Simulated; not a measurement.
## KMgCO3F (built on the sites of a database entry of KCdCO3F), mode at Γ of 268.0i cm⁻¹, pattern of space group no. 174: energy from the parent against largest atomic shift, fitted and tested on a withheld row

System: KMgCO3F (built on the sites of a database entry of KCdCO3F), mode at Γ of 268.0i cm⁻¹, pattern of space group no. 174, 1 K, 1 Mg, 1 C, 3 O and 1 F in the cell. Cell as run: a = 4.985, b = 4.985, c = 4.026 Å, angles 90.0, 90.0, 120.0°, 7 atoms. From the study “What KMgCO3F (built on the sites of a database entry of KCdCO3F) distorts into”.

Method: DFT PBEsol, scalar-relativistic, plane waves, norm-conserving pseudopotentials. Settings shared by all rows: cutoff 1142.88 eV. Of the 2 patterns followed to their end from this parent, this one ends 0.0995 meV/atom above the lowest, P-6c2. Another end point lies within 1 meV/atom; how such a difference moves with mesh and cutoff was not tested. Each path keeps the symmetry of its pattern, so a lower phase may lie along a pattern not tried. The starting cell was built on a prototype and not taken from a measurement, so the phase need not exist.

Results; the value marked ? is withheld:

```csv
largest atomic shift (Å),energy from the parent (meV/atom)
0,0.0
0.04,-1.4
0.08,-5.6
0.14,-15.9
0.22,-32.9
0.32,-47.7
0.45,-25.8
0.6,?
```

**Question.** Choose a law, fit it, and give the withheld energy from the parent (largest atomic shift = 0.6 Å).

**Law.** Measured from the parent, where it is zero, the energy is expanded in even powers of the amplitude, as for a mode whose two signs are alike. In symbols, E = c2 u² + c4 u⁴ + c6 u⁶, with energy from the parent in meV/atom.

**Fit.** Least squares on 6 rows gives c2 = -895.065, c4 = 4606.47 and c6 = -4027.75.

```csv
largest atomic shift (Å),computed,fit,computed − fit
0.04,-1.4,-1.42,0.02
0.08,-5.6,-5.54,-0.06
0.14,-15.9,-15.80,-0.10
0.22,-32.9,-32.99,0.09
0.32,-47.7,-47.68,-0.02
0.45,-25.8,-25.80,0.00
```

The quadratic term is negative, so the parent is unstable along this mode; the fit's minimum lies at u = 0.338 Å, 48.1 meV/atom down.

**Prediction.** At largest atomic shift = 0.6 Å the law predicts 86.86 meV/atom. The computed value is 113.4 meV/atom, 26.54 above the prediction (30.6 % of it). The row lies beyond the fitted rows, so this is an extrapolation. The miss is 450 times the rms residual of the fit, 0.06.

So the prediction fails: the law follows the fitted rows but not this one.

Measured cost of this study's runs, whether or not they are used above (PBEsol, KMgCO3F, cutoff 1142.9 eV), all on 8 threads of Arm Neoverse V2, shared host:

| run | atoms | k-mesh | q-mesh | runs | wall time |
| --- | --- | --- | --- | --- | --- |
| SCF | 7 | 6×6×4 | – | 1 | 3.2 s |
| cell relaxation | 7 | 6×6×4 | – | 1 | 20 s |
| cell relaxation | 7 | 6×6×6 | – | 1 | 15 s |
| cell relaxation | 7 | 6×6×8 | – | 1 | 18 s |
| DFPT phonons | 7 | 6×6×8 | – | 1 | 4.4 min |
| DFPT phonons | 7 | 6×6×8 | 1×1×2 | 1 | 3.3 min |
| SCF | 14 | 6×6×4 | – | 8 | 11 s each |
| cell relaxation | 14 | 6×6×4 | – | 1 | 2.3 min |
| SCF | 7 | 6×6×8 | – | 8 | 4.3 to 7.1 s each |

[Logs are printed without paths, hosts, clocks, repeated set-up lines and the standing remarks that a program may print on its own settings, such as how far it seeks lower states.]

[Hosts, paths, dates, database ids (printed as entryN), source tags and the programs' standing remarks are cut or masked in the printed files.]
